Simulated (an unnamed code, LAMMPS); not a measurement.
# Molecular dynamics of a frame of liquid 68SiO2-14MgO-18Li2O (mol %) from 2000 K, run at 400 K (160 atoms), part 2 of 2

Aim: follow a frame of liquid 68SiO2-14MgO-18Li2O (mol %) from 2000 K, run at 400 K (160 atoms) for a short time with forces from DFT, then look at structure and electrons in the last frame.

unnamed code; Kohn-Sham DFT, r2SCAN, PAW (set soft_2), plane waves.

The cell: 38 Si, 8 Mg, 20 Li and 94 O. The starting topology of bonds comes from the classical model. The cell was made at 2000 K but the dynamics is set to 400 K: the trajectory isn't one at 2000 K. The Brillouin zone is sampled at Γ only, in a cell whose shortest periodic width is 13 Å.

So far. Step 3 (Dynamics started at 400 K): Mean square displacement from the first frame to the last: Si 0.069 Å², Mg 0.090 Å², Li 0.74 Å², O 0.11 Å².

## (3) Dynamics started at 400 K (continued)

Table of mean square displacement by time lag:

```
time lag (fs)  Li (Å²)  Mg (Å²)   O (Å²)  Si (Å²)
         1.00   5.9e-4   8.9e-5   2.0e-4   1.4e-4
         2.00  0.00237   3.6e-4   8.0e-4   5.8e-4
         3.00  0.00534   8.1e-4  0.00179  0.00130
         4.00  0.00952  0.00144  0.00318  0.00232
         5.00   0.0149  0.00225  0.00493  0.00361
         6.00   0.0215  0.00324  0.00703  0.00516
         7.00   0.0293  0.00442  0.00945  0.00696
         8.00   0.0382  0.00577   0.0122  0.00897
         9.00   0.0483  0.00730   0.0151   0.0112
        10.00   0.0596  0.00900   0.0183   0.0135
        11.00   0.0719   0.0109   0.0216   0.0160
        12.00   0.0853   0.0129   0.0250   0.0186
        13.00   0.0997   0.0151   0.0286   0.0212
        14.00    0.115   0.0174   0.0322   0.0238
        15.00    0.132   0.0199   0.0358   0.0264
        16.00    0.149   0.0225   0.0394   0.0290
        17.00    0.167   0.0252   0.0429   0.0315
        18.00    0.186   0.0280   0.0465   0.0339
        19.00    0.205   0.0309   0.0499   0.0363
        20.00    0.226   0.0339   0.0533   0.0385
        21.00    0.247   0.0369   0.0566   0.0406
```

Over the second half of 41 fs the temperature averages 1547 K, rising from about 1452 to 1613 K (means over the first and last quarter of that half). The conserved energy stays within 0.99 meV/atom, peak to peak. From first frame to last Li has the largest mean square displacement, 0.74 Å² at the end; the farthest move is 1.47 Å. The mean temperature of 1547 K lies well off the 400 K of the input: without a thermostat, the energy that the start releases heats the cell. The run spans 0.04 ps, too short for its means to be equilibrium values.

## (4) Structure statistics late in the run

The g(r) is a mean over the second half; what follows it is taken at the last frame.

Density 2.33 g/cm³, 12.92 Å³ an atom.

Mean of 22 frames. Pair distribution functions g(r), in bins of 0.2 Å:

```csv
r (Å),total,O-O,O-Si,O-Li,O-Mg,Si-Si,Si-Li
1.40,0.07,0.00,0.26,0.00,0.00,0.00,0.00
1.60,2.56,0.00,9.09,0.11,0.00,0.00,0.00
1.80,1.27,0.00,3.23,2.08,1.16,0.00,0.00
2.00,0.57,0.00,0.14,2.00,3.90,0.00,0.00
2.20,0.39,0.02,0.00,1.48,2.49,0.00,0.14
2.40,0.51,0.73,0.02,1.15,0.63,0.00,0.40
2.60,1.25,2.71,0.05,0.91,0.46,0.00,1.40
2.80,1.25,2.63,0.10,0.65,0.28,0.48,1.89
3.00,0.81,0.99,0.16,0.77,0.23,2.42,1.58
3.20,0.92,0.80,0.55,0.55,0.65,3.38,1.62
3.40,0.82,0.72,0.71,0.66,0.76,0.51,1.33
3.60,0.93,0.93,1.08,0.85,1.00,0.27,0.69
3.80,1.05,0.71,1.70,0.88,1.04,0.41,0.70
4.00,1.19,0.82,1.79,1.38,1.27,0.83,0.71
4.20,1.19,0.72,1.85,1.33,1.37,0.92,1.06
4.40,1.06,0.79,1.35,1.34,1.32,1.01,0.82
4.60,1.03,1.08,0.84,1.15,1.33,1.65,0.84
4.80,0.99,1.13,0.73,1.06,0.98,1.54,1.02
5.00,1.01,1.33,0.72,0.87,0.62,1.06,1.29
5.20,1.04,1.33,0.79,0.98,0.71,1.09,0.92
5.40,1.00,1.18,0.81,0.80,1.02,0.76,1.39
5.60,0.84,0.88,0.75,0.78,1.02,0.64,1.18
5.80,0.89,0.84,0.79,0.79,1.15,1.08,1.11
6.00,0.92,0.80,0.95,1.14,0.75,0.76,1.01
6.20,1.06,1.00,1.21,1.10,1.05,0.72,0.88
```

Bonds by pair of elements; cutoffs follow the first minimum of g(r), held within bounds set by covalent radii, and pairs that aren't listed don't count as bonded:

```csv
pair A-B,cutoff (Å),bonds,mean length (Å),spread (Å),shortest (Å),B about A,A about B
O-Si,2.16,152,1.65,0.083,1.44,1.62,4
O-Li,2.33,53,2.04,0.152,1.73,0.564,2.65
O-Mg,2.73,34,2.12,0.199,1.77,0.362,4.25
```

The cutoff for O-Li falls short of the minimum of g(r), so counts run low and odd coordinations can be artefacts.

How many atoms have how many bonded neighbours:

| element | mean | 1 | 2 | 3 | 4 | 5 |
| --- | --- | --- | --- | --- | --- | --- |
| Li | 2.65 | 4 | 3 | 9 | 4 | 0 |
| Mg | 4.25 | 0 | 0 | 0 | 6 | 2 |
| O | 2.54 | 2 | 51 | 30 | 10 | 1 |
| Si | 4 | 0 | 0 | 0 | 38 | 0 |

Bond angles, per cent of each kind in bins of 5°:

| angle (°) | O-Si-O | Li-O-Si | Si-O-Si | O-Mg-O | O-Li-O |
| --- | --- | --- | --- | --- | --- |
| 65–70 | 0.0 | 0.0 | 0.0 | 0.0 | 3.7 |
| 70–75 | 0.0 | 0.0 | 0.0 | 5.4 | 5.6 |
| 75–80 | 0.0 | 0.0 | 0.0 | 8.9 | 7.4 |
| 80–85 | 0.0 | 6.0 | 0.0 | 5.4 | 9.3 |
| 85–90 | 1.3 | 16.4 | 0.0 | 5.4 | 5.6 |
| 90–95 | 2.6 | 7.5 | 0.0 | 7.1 | 3.7 |
| 95–100 | 8.8 | 11.9 | 0.0 | 10.7 | 11.1 |
| 100–105 | 21.5 | 9.0 | 0.0 | 12.5 | 7.4 |
| 105–110 | 24.1 | 10.4 | 0.0 | 5.4 | 5.6 |
| 110–115 | 20.2 | 4.5 | 1.7 | 7.1 | 3.7 |
| 115–120 | 8.3 | 3.0 | 3.5 | 5.4 | 3.7 |
| 120–125 | 6.6 | 7.5 | 3.5 | 1.8 | 1.8 |
| 125–130 | 4.4 | 6.0 | 13.8 | 1.8 | 1.8 |
| 130–135 | 1.3 | 4.5 | 13.8 | 8.9 | 3.7 |
| 135–140 | 0.9 | 3.0 | 10.3 | 0.0 | 3.7 |
| 140–145 | 0.0 | 3.0 | 15.5 | 1.8 | 7.4 |
| 145–150 | 0.0 | 4.5 | 13.8 | 3.6 | 3.7 |
| 150–155 | 0.0 | 0.0 | 8.6 | 1.8 | 3.7 |
| 155–160 | 0.0 | 1.5 | 5.2 | 0.0 | 0.0 |
| 160–165 | 0.0 | 1.5 | 8.6 | 3.6 | 1.8 |
| 165–170 | 0.0 | 0.0 | 1.7 | 1.8 | 3.7 |
| 170–175 | 0.0 | 0.0 | 0.0 | 1.8 | 0.0 |
| 175–180 | 0.0 | 0.0 | 0.0 | 0.0 | 1.8 |

Bond angles (no mean is given where the spread exceeds 20°):

| angle | count | mean (°) | spread (°) |
| --- | --- | --- | --- |
| O-Si-O | 228 | 109 | 9.1 |
| Li-O-Si | 67 | - | - |
| Si-O-Si | 58 | 141 | 12.8 |
| O-Mg-O | 56 | - | - |
| O-Li-O | 54 | - | - |

Oxygen atoms by the number of network formers (Si, P, Ge, B, Al, As, Ga) bound to them:

```csv
network formers bound to O,O atoms,per cent
0,0,0
1,36,38.3
2,58,61.7
```

Network units: each former by its oxygen neighbours and how many of them bridge to another former:

```csv
former,O neighbours,bridging O,atoms
Si,4,1,1
Si,4,2,10
Si,4,3,13
Si,4,4,14
```

Bond length by coordination (bonds to H left out):

| element | coordination | atoms | mean bond length (Å) |
| --- | --- | --- | --- |
| Li | 1 | 4 | 2.08 |
| Li | 2 | 3 | 2.06 |
| Li | 3 | 9 | 2.01 |
| Li | 4 | 4 | 2.06 |
| Mg | 4 | 6 | 2.10 |
| Mg | 5 | 2 | 2.17 |
| O | 1 | 2 | 1.59 |
| O | 2 | 51 | 1.68 |
| O | 3 | 30 | 1.85 |
| O | 4 | 10 | 1.98 |
| O | 5 | 1 | 2.10 |

Rings of the network by King's shortest-path rule, up to 12 atoms, one path for each pair of neighbours; H, halogens, alkali and alkaline-earth atoms are left out, and the last column divides by all other atoms, bonded or not:

```
ring size (atoms)  rings  per network atom
                8      5             0.038
               10      7             0.053
               12      3             0.023
```

First main peaks of g(r), for some of the pairs, lie near 2.7 Å (O-O), 1.6 Å (O-Si), 1.9 Å (O-Li), 2.0 Å (O-Mg) and 3.1 Å (Si-Si). The O-Si-O angle averages 109° with a spread of 9°. 62 % of the oxygens bridge two formers (Si) and 38 % are non-bridging. The commonest Si unit has 4 oxygens, 4 of them shared with other formers (14 of 38 atoms). Rings of 10 atoms are the most common (47 % of those counted); sizes run from 8 to 12, where the search stops.

## (5) Single point at the last frame

The last frame is solved again with fuller output, to read the electronic structure of a thermally displaced geometry.

File input.yaml:

```yaml
crystal:
  lattice:
    - [12.7388, 0.0, 0.0]
    - [0.0, 12.7388, 0.0]
    - [0.0, 0.0, 12.7388]
  atoms:
    - { symbol: Si, position: [0.86326, 0.2767, 0.73478] }
    - { symbol: Si, position: [0.71898, 0.68043, 0.74749] }
    - { symbol: Si, position: [0.18153, 0.84785, 0.85078] }
    - { symbol: Si, position: [0.47861, 0.99207, 0.30797] }
    - { symbol: Si, position: [0.39075, 0.24981, 0.65242] }
    - { symbol: Si, position: [0.83899, 0.90147, 0.8846] }
    - { symbol: Si, position: [0.60251, 0.77233, 0.49591] }
    - { symbol: Si, position: [0.54681, 0.2445, 0.82197] }
    - { symbol: Si, position: [0.72209, 0.07325, 0.79232] }
    - { symbol: Si, position: [0.09591, 0.51632, 0.152] }
    - { symbol: Si, position: [0.40413, 0.86131, 0.75325] }
    - { symbol: Si, position: [0.17353, 0.23624, 0.35776] }
    - { symbol: Si, position: [0.88783, 0.61545, 0.91333] }
    - { symbol: Si, position: [0.86844, 0.03755, 0.39039] }
    - { symbol: Si, position: [0.14687, 0.07304, 0.16412] }
    - { symbol: Si, position: [0.58701, 0.2301, 0.49886] }
    - { symbol: Si, position: [0.9657, 0.65571, 0.31006] }
    - { symbol: Si, position: [0.03952, 0.04889, 0.96875] }
    - { symbol: Si, position: [0.37445, 0.04664, 0.10836] }
    - { symbol: Si, position: [0.65953, 0.43062, 0.70302] }
    - { symbol: Si, position: [0.3431, 0.46519, 0.12764] }
    - { symbol: Si, position: [0.45906, 0.26796, 0.0499] }
    - { symbol: Si, position: [0.07113, 0.7152, 0.01814] }
    - { symbol: Si, position: [0.83595, 0.26112, 0.50024] }
    - { symbol: Si, position: [0.70594, 0.50464, 0.04995] }
    - { symbol: Si, position: [0.54921, 0.52809, 0.53576] }
    - { symbol: Si, position: [0.01305, 0.90337, 0.68078] }
    - { symbol: Si, position: [0.47514, 0.60241, 0.96212] }
    - { symbol: Si, position: [0.58013, 0.77909, 0.26923] }
    - { symbol: Si, position: [0.57928, 0.21735, 0.27295] }
    - { symbol: Si, position: [0.16255, 0.44307, 0.44964] }
    - { symbol: Si, position: [0.15562, 0.21525, 0.83753] }
    [... 122 atom lines left out ...]
    - { symbol: O, position: [0.8105, 0.16622, 0.78888] }
    - { symbol: O, position: [0.57973, 0.3539, 0.77652] }
    - { symbol: O, position: [0.6679, 0.08261, 0.12006] }
    - { symbol: O, position: [0.7393, 0.98109, 0.86784] }
    - { symbol: O, position: [0.14801, 0.94342, 0.94727] }
    - { symbol: O, position: [0.76605, 0.36754, 0.73703] }
kpoints:
  mp_grid: { grid: [1, 1, 1] }
hamiltonian:
  xc: r2scan
scf:
  occupations: { method: gaussian, width: 0.05 }
output:
  forces: true
  stress: true
  populations: true
  dos:
    method: { smearing: { sigma: 0.08 } }
    de: 0.1
    projected: { site_lists: { Li: [Li], Mg: [Mg], O: [O], Si: [Si] } }
  eigenvalues: true
  write_density: true
  write_potential: true
  volumetric_format: npy
```

Run with:

```sh
dft run input.yaml --threads 4 --pin off --max-ram 8192MiB --backend cpu --events-out ev --progress --plain --runs-dir out
```

Numbers of over 12 decimals in the logs are rounded to 6 here.

The log of the run:

```text
[...]
Crystal: 160 atoms, lattice volume = 2067.215 Å³
Basis set: ecut = 500 eV, 52515 PW (Γ), exchange–correlation on 384×384×384 points (64 copies of the dense FFT grid, shifted against one another)
Bands: 588, of which v1, the nominal top of the filled ones, is band 428 counted from 1 (427 counted from 0)
Symmetry: 1 space group operations
[...]
k-points: 1
[...]
SCF iter   1: F=—  HF=-97408.033138 eV  |F-HF|=—  |Δ(HF+E_count)|=         —  Δρ=8.13e-3  dr2=1.64e0  dr2_τ=1.05e1  ethr=1.77e-3  ⟨swp⟩=5.0  Hψ=2433  notcnv=0  defer=147
[...]
SCF iter  10: F=-97411.812929 eV  HF=-97411.812929 eV  |F-HF|=8.59e-9  |Δ(HF+E_count)|=   1.19e-7  Δρ=2.00e-6  dr2=8.00e-8  dr2_τ=9.79e-9  ethr=1.17e-11  ⟨swp⟩=20.0  Hψ=5413  notcnv=0
SCF 1 converged in 10 iterations: F = -97411.812929 eV  dr2 = 8.00e-8
[...]
SCF converged after 10 iterations
Free energy (F): -97411.812929 eV
[...]
Internal energy: -97411.812929 eV  (E = F + TS)
E sigma→0 (E₀):  -97411.812929 eV
Fermi energy:    5.100326 eV
[...]
--- Forces (eV/Å), atoms counted from 1 ---
  atom   1  Si    -0.47474669    -1.47065723     1.73223260
  atom   2  Si    -1.06940474    -5.71609039     5.52788179
  atom   3  Si    -1.03258045     2.49589218     3.23496647
  atom   4  Si    -1.60574998     1.87386604     1.20583807
  atom   5  Si    -2.30368059    -3.36971745     4.42472514
  atom   6  Si     3.97233139    -0.01999757     0.96006531
  atom   7  Si    -1.48596946    -3.69796748     2.69746808
  atom   8  Si     0.38197391    -2.73434644     1.06866278
  atom   9  Si    -0.71885816     4.77549291    -2.06218250
  atom  10  Si     0.84307430    -0.43731748    -1.06053716
  atom  11  Si     3.14560890    -1.12121049     1.17534530
  atom  12  Si     3.65617398     4.04661570    -2.24132109
  atom  13  Si    -1.16630014     0.28024537     1.48843208
  atom  14  Si    -0.82376374     2.11089112     4.48535226
[...]
atom 159  O     -1.35960134     0.35501360    -2.59868913
  atom 160  O      1.27392916    -0.68122496    -2.05165375
  max |Σ_I F_I| component: 4.49e-4 eV/Å
--- Stress (GPa, compression-positive) ---
       -5.171455      -1.110401       1.510985
       -1.110404      -5.179224      -0.355808
        1.510983      -0.355808      -1.741336
  P = ⅓ Tr σ = -4.0307 GPa (-40.307 kbar)
--- Band table (eV) ---
[...]
--- Löwdin populations: 160 sites ---
  site symbol       q [e]
     0     Si      2.2992
     1     Si      2.2864
     2     Si      2.3191
[...]
159      O      6.8528
  spilling = 0.012255 (of n_electrons = 856.000000)
```

Elapsed: 55 s, on 4 threads of AMD EPYC 9R45, shared host; peak memory 6.2 GiB; 3.5 min of CPU time.

The run gave:

* free energy: -97411.8129 eV
* free energy per atom: -608.8238 eV/atom
* SCF cycles: 10
* pressure: -4.031 GPa
* r.m.s. force component: 1.865 eV/Å
* longest force: 11.3 eV/Å
* Fermi energy: 5.1 eV
* gap (highest filled to lowest empty level): 2.716 eV
* spilling of the projection: 0.01226

Length of the force by element:

```
element  coordination  atoms  mean length of the force (eV/Å)  spread  least  most
     Li           all     20                            0.734   0.270  0.220  1.31
     Mg           all      8                             1.50   0.694  0.686  3.02
      O           all     94                             2.54    1.62  0.363  11.3
     Si           all     38                             4.07    2.04  0.642  10.5
```

Löwdin charges by element (they lack the spilled electrons, 0.066 e an atom on average):

```csv
element,coordination,atoms,mean charge (e),spread,least,most
Li,all,20,0.805,0.0151,0.774,0.834
Mg,all,8,1.65,0.0137,1.62,1.67
O,all,94,-0.903,0.102,-1.14,-0.769
Si,all,38,1.74,0.0605,1.60,1.85
```

Density of states as counts of states in windows of 1 eV (from the Fermi level), total and the larger projections:

| from (eV) | to (eV) | total | O p | Si p |
| --- | --- | --- | --- | --- |
| -14 | -13 | 1.7 | 1.1 | 0.1 |
| -13 | -12 | 8.7 | 6.0 | 0.5 |
| -12 | -11 | 13.4 | 9.2 | 0.9 |
| -11 | -10 | 22.9 | 16.1 | 2.4 |
| -10 | -9 | 28.3 | 20.8 | 4.1 |
| -9 | -8 | 35.4 | 27.0 | 5.9 |
| -8 | -7 | 51.4 | 41.3 | 5.9 |
| -7 | -6 | 76.3 | 64.6 | 5.9 |
| -6 | -5 | 90.6 | 81.2 | 4.1 |
| -5 | -4 | 98.9 | 91.8 | 2.7 |
| -4 | -3 | 87.6 | 82.9 | 1.7 |
| -3 | -2 | 38.1 | 36.2 | 0.7 |
| -2 | -1 | 10.8 | 10.3 | 0.2 |
| -1 | 1 | 0.0 | 0.0 | 0.0 |
| 1 | 2 | 2.0 | 0.1 | 0.1 |
| 2 | 3 | 11.3 | 1.6 | 1.5 |
| 3 | 4 | 23.6 | 2.8 | 4.8 |
| 4 | 5 | 29.0 | 3.4 | 7.6 |

The curve was stored every 0.10 eV, coarse against its broadening of 0.08 eV, so these counts are rough.

Between -26 and -14 eV lie 188 more states.

The stored curve holds about 752 of the 856 electrons; the rest, give or take the few that broadening carries across the Fermi level, lie in deeper levels below its range.

The levels nearest the highest filled one (over half full), pooled over k-points and spins:

```csv
level less the highest filled one (eV),occupation
-0.682,2
-0.522,2
-0.486,2
-0.450,2
-0.431,2
0,2
2.72,0
3.52,0
3.56,0
3.91,0
4.15,0
4.26,0
```

Valence density in the ac plane at fractional y = 0.230, with atoms of Si and Mg and Li and O within 0.2 Å of it. It is the smooth field of the valence electrons, not physical close to the nuclei.

Ten steps, logarithmic in the rise over the least value, from '0' (0 e/Å³) to '9' (21 e/Å³), each cell a mean:
```
000000000000000123432000000000000000
011111000000000023542100000000000000
112221111000000012332110000000000000
011111111100000011111111000011100000
001222111000001233211111000123221000
012455310000012454321110000123321100
014676410000112343210000000012211100
012454210001111221100000000001233210
000111110112211233210000000001356531
000002676212222356531100111112467631
000003898211111246542112344211244310
000012454000000123321012344321122100
000123211000000000111112222211232100
000133321111000001233211000011232100
000122112233210001344310000000111000
000111012455410001344211121000000000
000133222344210000122123555210000000
001345421111000000111024676410000000
001244310000000001333222454210000000
640111100000000013454211111112222115
640000000000000012443100000013443115
000000000000001112221000002212332100
000000000000012221110000002100110000
000000000000011222211000000000000000
```
Columns run along a (12.7 Å), rows up along c (12.7 Å). Atoms in or near the plane, at fractional coordinates: Si at (0.55, 0.82), Si at (0.17, 0.36), Si at (0.59, 0.50), Si at (0.58, 0.27), Si at (0.16, 0.84), Mg at (0.20, 0.56), Li at (0.00, 0.16), O at (0.70, 0.27), O at (0.12, 0.72), O at (0.89, 0.61).

Electrostatic potential energy in the ac plane at fractional y = 0.230, with atoms of Si and Mg and Li and O within 0.2 Å of it. With pseudopotentials it is smooth inside the atoms' cores, unlike the true potential.

Ten even steps from '0' (-48 eV) to '9' (10 eV), each cell a mean:
```
999999999999999887679999999999999999
999988899999999997568999999999999999
999863468999999998666789999999999999
998610027999999987200278999999999999
999731148999999976200278999998888999
999634789999999745655689999987435799
998202799999876667888899999986324789
999646899998510268999999999988766899
999998888887400157899999999999732489
999986313788754542478888999998721389
999985000689988853364347877875556799
999987545789999998730004656751016899
999988888999999999740015888852136899
999986678999999999876567899887778999
999851015888999999756888999999999999
999840004744799999866678999999999999
999874347877999998741036545999999999
999865789999999998720015202799999999
889977899999999999764358656999999998
358999999999999998557889999999999975
358999999999999888668999998999779975
889999999999998645789999986789999998
999999999999987311579999987789999999
999999999999997534689999998999999999
```
Columns run along a (12.7 Å; values clipped at the 3rd and 97th percentile), rows up along c (12.7 Å). Atoms in or near the plane, at fractional coordinates: Si at (0.55, 0.82), Si at (0.17, 0.36), Si at (0.59, 0.50), Si at (0.58, 0.27), Si at (0.16, 0.84), Mg at (0.20, 0.56), Li at (0.00, 0.16), O at (0.70, 0.27), O at (0.12, 0.72), O at (0.89, 0.61).

Mean Löwdin charges: Li +0.81, Mg +1.65, O -0.90, Si +1.74 e (they miss 1.2 % of the electrons, so they add up to more than the cell's charge).

A closer look about O68, picked at random: 10 atoms, nearest first, numbered in the order of the input, with positions taken from that point.

```
atom      x      y      z  distance (Å)  bonds  Löwdin charge (e)     Fx     Fy  Fz (eV/Å)
 O68   0.00   0.00   0.00          0.00      3              -0.87  -0.83  -0.43      -5.72
Si11   0.18  -0.77   1.38          1.59      4               1.74   3.15  -1.12       1.18
Li56   0.28   1.71   0.57          1.82      3               0.82  -0.03   0.23       0.34
Si34  -0.06  -0.69  -1.72          1.85      4               1.73   2.82   2.95       2.25
O134   1.31   0.09   2.08          2.46      2              -0.99   1.05  -0.21       0.92
 O82   0.41  -2.35   0.97          2.58      2              -0.77  -2.89  -2.08       0.26
O128  -1.07  -0.54   2.37          2.65      3              -0.83  -3.17  -1.36       0.93
 O73  -1.44  -1.25  -1.99          2.76      3              -1.00  -3.78  -1.06      -1.27
 O69   1.04  -1.86  -1.99          2.92      2              -0.82   0.45   0.71       0.43
O142   0.43   0.52  -2.84          2.92      2              -0.81  -0.22  -1.36       0.22
```

The column of bonds counts only the pairs O-Si within 2.16 Å, O-Li within 2.33 Å, O-Mg within 2.73 Å; other neighbours, such as metal atoms beside each other in a compound, aren't counted, and periodic images can show an atom twice.

## (6) Summary of results

```json
{
 "mean temperature, second half": "1547 K",
 "temperature swing, second half": "63.63 K",
 "slope of the conserved energy against time, by least squares": "-2.404 meV/atom/ps",
 "free energy per atom": "-608.8238 eV/atom",
 "pressure": "-4.031 GPa",
 "r.m.s. force component": "1.865 eV/Å",
 "gap (highest filled to lowest empty level)": "2.716 eV",
 "wall time of the 2 DFT runs": "18 min"
}
```

**Reading.** Over the second half of 41 fs the temperature averages 1547 K, rising from about 1452 to 1613 K (means over the first and last quarter of that half). The conserved energy stays within 0.99 meV/atom, peak to peak. The mean temperature of 1547 K lies well off the 400 K of the input: without a thermostat, the energy that the start releases heats the cell. The run spans 0.04 ps, too short for its means to be equilibrium values. 62 % of the oxygens bridge two formers (Si) and 38 % are non-bridging. Between filled and empty levels lie 2.72 eV (at Γ alone); a semilocal functional tends to put such gaps too low. In a disordered cell it changes from sample to sample and from frame to frame.

**Limits.** The stress is far from hydrostatic: its diagonal is -5.2, -5.2, -1.7 GPa, compression counted positive. The pressure of -4.0 GPa is that of one thermal frame at a volume set beforehand, without the kinetic term.

[Logs are printed without paths, hosts, clocks, repeated set-up lines and the standing remarks that a program may print on its own settings, such as how far it seeks lower states.]

[Hosts, paths, dates, database ids (printed as entryN), source tags and the programs' standing remarks are cut or masked in the printed files.]
